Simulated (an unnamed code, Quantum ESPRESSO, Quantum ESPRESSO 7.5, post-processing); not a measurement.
## Fe(110), 4 layers, one monolayer of F on longbridge sites against a metal electrode

How does the Fermi level of Fe(110), 4 layers, one monolayer of F on longbridge sites move as charge is added against a counter-electrode?

Method: plane-wave DFT, PBE, GBRV ultrasoft pseudopotentials (geometry by the unnamed code with PAW datasets; geometry under PBE), in Quantum ESPRESSO 7.5.

Report form: the programs' logs are mostly left out.

### Step 1. Starting point

The cell holds 5 atoms: 4 Fe and 1 F. Cell: a = 2.485 Å, b = 2.485 Å, c = 24.088 Å, α = 90.0°, β = 90.0°, γ = 70.5°. It derives from Fe. Vacuum lies along c.

### Step 2. Relaxation with the unnamed code

The geometry comes first, from a plane-wave PAW code, so that the later runs on this slab share one structure.

File input.yaml:

```yaml
crystal:
  lattice:
    - [2.029396462, -1.435, 0.0]
    - [2.029396462, 1.435, 0.0]
    - [0.0, 0.0, 24.088189386]
  atoms:
    - { symbol: Fe, position: [0.0, 0.0, 0.3238101409], spin: 2.5 }
    - { symbol: Fe, position: [0.5, 0.5, 0.4080587505], spin: 2.5 }
    - { symbol: Fe, position: [0.0, 0.0, 0.49230736], spin: 2.5 }
    - { symbol: Fe, position: [0.5, 0.5, 0.5765559695], spin: 2.5 }
    - { symbol: F, position: [0.0, 0.0, 0.627617916] }
magnetization:
  spin_polarized: true
kpoints:
  mp_grid: { grid: [12, 12, 1] }
hamiltonian:
  xc: pbe
scf:
  occupations: { method: fermi_dirac, width: 0.1 }
  convergence: { dr2_threshold: 1.0e-08 }
efield:
  axis: 3
  dipole_correction: true
  ramp_position: 0.97
  ramp_width: 0.04
relax:
  f_tol: 0.01
  constraints: [{ sites: [0, 1] }]
output:
  write_potential: true
  write_density: true
  volumetric_format: npy
```

The run is started by

```
$ dft run input.yaml --threads 4 --pin off --max-ram 8192MiB --backend cpu --events-out ev --progress --plain --runs-dir out
```

Elapsed: 73 s, on 4 threads of Arm Neoverse V2, shared host; peak memory 0.73 GiB.

The steps of the relaxation:

```
step  energy less that of the first step (eV)  largest force component (eV/Å)
   1                                   0.0000                          2.0391
   2                                  -0.0941                          1.0386
   3                                  -0.1292                          0.0534
   4                                  -0.1293                          0.0058
```

Forces are held to the 4 operations that the run works with; a distortion that breaks them can't arise in this run.

The atoms that moved most (Å):

```
atom     dx     dy      dz  length
  F5  0.000  0.000   0.095   0.095
 Fe4  0.000  0.000  -0.035   0.035
 Fe3  0.000  0.000  -0.028   0.028
```

The relaxed structure:

```cif
data_structure
_symmetry_space_group_name_H-M 'P 1'
_symmetry_Int_Tables_number 1
_cell_length_a 2.4855
_cell_length_b 2.4855
_cell_length_c 24.0882
_cell_angle_alpha 90.000
_cell_angle_beta 90.000
_cell_angle_gamma 70.529
_cell_volume 140.30
loop_
_atom_site_label
_atom_site_type_symbol
_atom_site_fract_x
_atom_site_fract_y
_atom_site_fract_z
_atom_site_occupancy
Fe1 Fe 0.00000 0.00000 0.32381 1
Fe2 Fe 0.50000 0.50000 0.40806 1
Fe3 Fe 0.00000 0.00000 0.49113 1
Fe4 Fe 0.50000 0.50000 0.57510 1
F5 F 0.00000 0.00000 0.63156 1
```

The relaxation lowers the energy by 26 meV an atom. Held were the atoms numbered 1 and 2; the forces quoted are those on the free ones.

Numbers from this step:

| Quantity | Value |
| --- | --- |
| free energy | -18728.7791 eV |
| energy at zero smearing | -18728.7137 eV |
| smearing term TS | 0.1308 eV |
| Fermi energy | 2.559 eV |
| magnetization | 10.42 μB |
| absolute magnetization | 10.86 μB |
| site moments | 2.643, 2.385, 2.330, 2.801, 0.1390 μB |
| symmetry operations | 4 |
| work function of the upper face | 7.521 eV |
| work function of the lower face | 4.732 eV |
| dipole along the normal | -0.08976 e·Å |

### Step 3. Ground state: charge -0.0175 e

ESM with bc3 puts vacuum below and a metal electrode at the cell's upper end, z = c/2, which holds the counter charge and sets the zero of potential. tot_charge counts missing electrons, so a negative value adds electrons. The energies and forces that the log prints for charged cells are not used here.

Level of this step: plane-wave DFT, PBE, GBRV ultrasoft pseudopotentials (Quantum ESPRESSO 7.5).

File q0.in:

```
&control
  prefix = 'q0'
  outdir = './out'
  pseudo_dir = './pseudo'
  calculation = 'scf'
  tprnfor = .true.
/
&system
  ibrav = 0
  nat = 5
  ntyp = 2
  ecutwfc = 40
  ecutrho = 200
  occupations = 'smearing'
  smearing = 'mv'
  degauss = 0.02
  assume_isolated = 'esm'
  esm_bc = 'bc3'
  tot_charge = -0.0175
  nspin = 2
  starting_magnetization(1) = 0.42
/
&electrons
  conv_thr = 1e-08
  mixing_beta = 0.4
  electron_maxstep = 120
  mixing_mode = 'local-TF'
/
ATOMIC_SPECIES
  Fe  55.8450  fe_pbe_v1.5.uspp.F.UPF
  F   18.9984  f_pbe_v1.4.uspp.F.UPF
CELL_PARAMETERS angstrom
  2.02939646200000 -1.43500000000000 0.00000000000000
  2.02939646200000 1.43500000000000 0.00000000000000
  0.00000000000000 0.00000000000000 24.08818938600000
ATOMIC_POSITIONS crystal
  Fe  0.000000000000 0.000000000000 -0.013349917681
  Fe  0.500000000000 0.500000000000 0.070898691919
  Fe  0.000000000000 0.000000000000 0.153974915719
  Fe  0.500000000000 0.500000000000 0.237939802866
  F   0.000000000000 0.000000000000 0.294400514366
K_POINTS automatic
  12 12 1 0 0 0
```

The run is started by

```
$ OMP_NUM_THREADS=1 mpirun -n 4 pw.x -nk 4 -in q0.in > q0.out
```

Hardware: 4 MPI ranks.

This step gave:

```
Fermi energy                                                   : -5.124 eV
magnetization                                                  : 10.73 μB
absolute magnetization                                         : 11.21 μB
site moments                                                   : 2.547, 2.354, 2.309, 2.852, 0.1372 μB
vacuum line at the lower end of the cell, over the Fermi level : 4.765 eV
slope of the potential above                                   : -0.5435 eV/Å
vacuum line at the upper end of the cell, over the Fermi level : 5.124 eV
```

Electrostatic potential energy of an electron; zero at the Fermi level. The potential energy, planar mean by z:

z (Å), potential energy, planar mean (eV) and a bar from the least value:
```
    -12.0        4.8 ############################
    -11.5        4.8 ############################
    -11.0        4.8 ############################
    -10.5        4.8 ############################
    -10.0        4.8 ############################
     -9.5        4.8 ############################
     -9.0        4.8 ############################
     -8.5        4.8 ############################
     -8.0        4.8 ############################
     -7.5        4.8 ############################
     -7.0        4.8 ############################
     -6.5        4.8 ############################
     -6.0        4.8 ############################
     -5.5        4.8 ############################
     -5.0        4.8 ############################
     -4.5        4.8 ############################
     -4.0        4.8 ############################
     -3.5        4.7 ############################
     -3.0        4.7 ############################
     -2.5        4.5 ###########################
     -2.0        4.0 ###########################
     -1.5        2.1 #########################
     -1.0       -4.2 ##################
     -0.5      -22.0 
      0.0      -17.0 #####
      0.5       -2.0 #####################
      1.0       -3.7 ###################
      1.5      -20.9 #
      2.0      -18.1 ####
      2.5       -2.3 ####################
      3.0       -3.6 ###################
      3.5      -20.7 #
      4.0      -17.9 ####
      4.5       -2.3 ####################
      5.0       -3.4 ###################
      5.5      -20.8 #
      6.0      -19.9 ##
      6.5       -4.5 ##################
      7.0       -7.9 ###############
      7.5        0.9 ########################
      8.0        6.5 ##############################
      8.5        6.9 ##############################
      9.0        6.8 ##############################
      9.5        6.5 ##############################
     10.0        6.2 #############################
     10.5        6.0 #############################
     11.0        5.7 #############################
     11.5        5.4 ############################
```

The run needed 56 iterations to bring the estimated error under 1e-08 Ry. The cell keeps a moment of 10.7 μB.

Inside the slab this potential holds the local part of the pseudopotentials, which can be repulsive at the nuclei; only its value in the vacuum has a meaning of its own.

Gauss's law asks for a slope of 180.95 q/A = -0.544 eV/Å in the gap; the run gives -0.544.

### Step 4. Self-consistent run: charge -0.0087 e

The charge is stepped; where the run before has converged, its density is the start.

q1.in is the input of step 3 with these lines changed:

```diff
@@ -1,3 +1,3 @@
 &control
-  prefix = 'q0'
+  prefix = 'q1'
   outdir = './out'
@@ -18,3 +18,3 @@
   esm_bc = 'bc3'
-  tot_charge = -0.0175
+  tot_charge = -0.0087
   nspin = 2
@@ -27,2 +27,3 @@
   mixing_mode = 'local-TF'
+  startingpot = 'file'
 /
```

The run is started by

```
$ cp -r out/q0.save out/q1.save
$ OMP_NUM_THREADS=1 mpirun -n 4 pw.x -nk 4 -in q1.in > q1.out
```

Read from the output:

```
Fermi energy                                                   : -6.393 eV
magnetization                                                  : 10.72 μB
site moments                                                   : 2.546, 2.353, 2.306, 2.851, 0.139 μB
vacuum line at the lower end of the cell, over the Fermi level : 4.766 eV
slope of the potential above                                   : -0.2701 eV/Å
vacuum line at the upper end of the cell, over the Fermi level : 6.393 eV
```

The electrode's potential over the Fermi level goes from 5.124 to 6.393 eV, the far face's from 4.765 to 4.766 eV.

### Step 5. Self-consistent run

q2.in is the input of step 4 with these lines changed:

```diff
@@ -1,3 +1,3 @@
 &control
-  prefix = 'q1'
+  prefix = 'q2'
   outdir = './out'
@@ -18,3 +18,3 @@
   esm_bc = 'bc3'
-  tot_charge = -0.0087
+  tot_charge = 0.0
   nspin = 2
```

The run is started by

```
$ cp -r out/q1.save out/q2.save
$ OMP_NUM_THREADS=1 mpirun -n 4 pw.x -nk 4 -in q2.in > q2.out
```

This step gave:

* Fermi energy: -7.647 eV
* absolute magnetization: 11.2 μB
* site moments: 2.546, 2.352, 2.303, 2.849, 0.1407 μB
* vacuum line at the lower end of the cell, over the Fermi level: 4.776 eV
* slope of the potential above: 1.49e-4 eV/Å
* vacuum line at the upper end of the cell, over the Fermi level: 7.647 eV

The run needed 29 iterations to bring the estimated error under 1e-08 Ry. The cell keeps a moment of 10.7 μB.

The electrode's potential over the Fermi level goes from 6.393 to 7.647 eV, the far face's from 4.766 to 4.776 eV.

### Step 6. Self-consistent run: charge 0.0087 e

q3.in is the input of step 5 with these lines changed:

```diff
@@ -1,3 +1,3 @@
 &control
-  prefix = 'q2'
+  prefix = 'q3'
   outdir = './out'
@@ -18,3 +18,3 @@
   esm_bc = 'bc3'
-  tot_charge = 0.0
+  tot_charge = 0.0087
   nspin = 2
```

The run is started by

```
$ cp -r out/q2.save out/q3.save
$ OMP_NUM_THREADS=1 mpirun -n 4 pw.x -nk 4 -in q3.in > q3.out
```

This step gave:

```
Fermi energy                                                   : -8.904 eV
magnetization                                                  : 10.71 μB
absolute magnetization                                         : 11.19 μB
site moments                                                   : 2.546, 2.350, 2.299, 2.848, 0.1424 μB
vacuum line at the lower end of the cell, over the Fermi level : 4.771 eV
slope of the potential above                                   : 0.2704 eV/Å
vacuum line at the upper end of the cell, over the Fermi level : 8.904 eV
```

The electrode's potential over the Fermi level goes from 7.647 to 8.904 eV, the far face's from 4.776 to 4.771 eV.

### Step 7. Ground state: charge 0.0175 e

q4.in is the input of step 6 with these lines changed:

```diff
@@ -1,3 +1,3 @@
 &control
-  prefix = 'q3'
+  prefix = 'q4'
   outdir = './out'
@@ -18,3 +18,3 @@
   esm_bc = 'bc3'
-  tot_charge = 0.0087
+  tot_charge = 0.0175
   nspin = 2
```

The run is started by

```
$ cp -r out/q3.save out/q4.save
$ OMP_NUM_THREADS=1 mpirun -n 4 pw.x -nk 4 -in q4.in > q4.out
```

This step gave:

* Fermi energy: -10.18 eV
* site moments: 2.546, 2.349, 2.296, 2.846, 0.1441 μB
* vacuum line at the lower end of the cell, over the Fermi level: 4.776 eV
* slope of the potential above: 0.5438 eV/Å
* vacuum line at the upper end of the cell, over the Fermi level: 10.18 eV

The electrode's potential over the Fermi level goes from 8.904 to 10.176 eV, the far face's from 4.771 to 4.776 eV.

### Step 8. Ground state: charge 0.0349 e

q5.in is the input of step 7 with these lines changed:

```diff
@@ -1,3 +1,3 @@
 &control
-  prefix = 'q4'
+  prefix = 'q5'
   outdir = './out'
@@ -18,3 +18,3 @@
   esm_bc = 'bc3'
-  tot_charge = 0.0175
+  tot_charge = 0.0349
   nspin = 2
```

The run is started by

```
$ cp -r out/q4.save out/q5.save
$ OMP_NUM_THREADS=1 mpirun -n 4 pw.x -nk 4 -in q5.in > q5.out
```

Read from the output:

```
Fermi energy                                                   : -12.69 eV
magnetization                                                  : 10.7 μB
absolute magnetization                                         : 11.18 μB
site moments                                                   : 2.546, 2.347, 2.290, 2.841, 0.1474 μB
vacuum line at the lower end of the cell, over the Fermi level : 4.766 eV
slope of the potential above                                   : 1.084 eV/Å
vacuum line at the upper end of the cell, over the Fermi level : 12.69 eV
```

The electrode's potential over the Fermi level goes from 10.176 to 12.692 eV, the far face's from 4.776 to 4.766 eV.

Gauss's law asks for a slope of 180.95 q/A = 1.084 eV/Å in the gap; the run gives 1.084.

Each curve counts from the Fermi level of its own run.

The potential energy (potential at -0.0175 e) oscillates, so the rows of the table below give means over windows of 1.95 Å about each position, cut where the curve ends. Its maxima inside the range that stand out by 2 % of the span (Å: eV): 0.7: -0.856, 2.7: -0.981, 4.7: -0.938, 6.6: -3.97, 8.5: 6.95. Its minima: -0.3: -24.6, 1.7: -24.4, 3.7: -24.4, 5.7: -25.1, 7.0: -8.06.

The runs together. The potential energy by z; means over each step:

```
 z (Å)  potential at -0.0175 e (eV)  potential at -0.0087 e (eV)  potential at 0 e (eV)  potential at 0.0087 e (eV)  potential at 0.0175 e (eV)  potential at 0.0349 e (eV)
-11.06                         4.77                         4.77                   4.78                        4.77                        4.78                        4.77
 -9.12                         4.77                         4.77                   4.78                        4.77                        4.78                        4.77
 -7.17                         4.77                         4.77                   4.78                        4.77                        4.78                        4.77
 -5.22                         4.76                         4.77                   4.78                        4.77                        4.77                        4.76
 -3.27                         4.68                         4.68                   4.69                        4.69                        4.69                        4.68
 -1.32                        -3.93                        -3.93                  -3.92                       -3.93                       -3.92                       -3.93
  0.63                        -10.6                        -10.6                  -10.6                       -10.6                       -10.6                       -10.6
  2.58                        -10.9                        -10.9                  -10.9                       -10.9                       -10.9                       -10.9
  4.53                        -10.9                        -10.9                  -10.9                       -10.9                       -10.9                       -10.9
  6.48                        -11.4                        -11.4                  -11.3                       -11.3                       -11.3                       -11.2
  8.43                         6.14                         6.44                   6.73                        7.03                        7.33                        7.93
 10.38                         6.03                         6.84                   7.65                        8.45                        9.27                        10.9
```

### Step 9. Potential against charge, and the capacitance

Numbers from this step:

- mean capacitance (straight-line fit): 1.904 μF/cm²
- effective gap ε₀/C: 4.649 Å

Electrode's potential less the Fermi level against charge of the slab:

```
charge of the slab (1e13 e/cm²)  electrode's potential less the Fermi level (eV)
                          -3.00                                             5.12
                          -1.49                                             6.39
                           0.00                                             7.65
                           1.49                                             8.90
                           3.00                                             10.2
                           5.99                                             12.7
```

Table of differential capacitance by charge of the slab:

```
charge of the slab (1e13 e/cm²)  differential capacitance (μF/cm²)
                          -2.25                               1.91
                          -0.75                               1.91
                           0.75                               1.90
                           2.25                               1.90
                           4.50                               1.90
```

### Step 10. Ground state: constant Fermi level -4.0 eV

GC-SCF turns the question round: the Fermi level is set (gcscf_mu, against the electrode) and the charge is found.

mu0.in is the input of step 8 with these lines changed:

```diff
@@ -1,3 +1,3 @@
 &control
-  prefix = 'q5'
+  prefix = 'mu0'
   outdir = './out'
@@ -18,12 +18,16 @@
   esm_bc = 'bc3'
-  tot_charge = 0.0349
+  lgcscf = .true.
+  gcscf_mu = -4.0
   nspin = 2
   starting_magnetization(1) = 0.42
+  gcscf_conv_thr = 0.001
 /
 &electrons
-  conv_thr = 1e-08
-  mixing_beta = 0.4
-  electron_maxstep = 120
-  mixing_mode = 'local-TF'
-  startingpot = 'file'
+  conv_thr = 1e-09
+  mixing_beta = 0.2
+  electron_maxstep = 160
+  mixing_mode = 'TF'
+  diagonalization = 'rmm-davidson'
+  diago_rmm_conv = .false.
+  diago_full_acc = .true.
 /
```

The run is started by

```
$ OMP_NUM_THREADS=1 mpirun -n 4 pw.x -nk 4 -in mu0.in > mu0.out
```

The run ended with an error.

(Part 1 of 2 ends here.)

[Logs are printed without paths, hosts, clocks, repeated set-up lines and the standing remarks that a program may print on its own settings, such as how far it seeks lower states.]

[Hosts, paths, dates, database ids (printed as entryN), source tags and the programs' standing remarks are cut or masked in the printed files.]

[Maps of the electrostatic potential energy from the unnamed code leave out the sawtooth potential of an applied field or a dipole correction, so their vacuum need not be flat; planar profiles and work functions include it.]
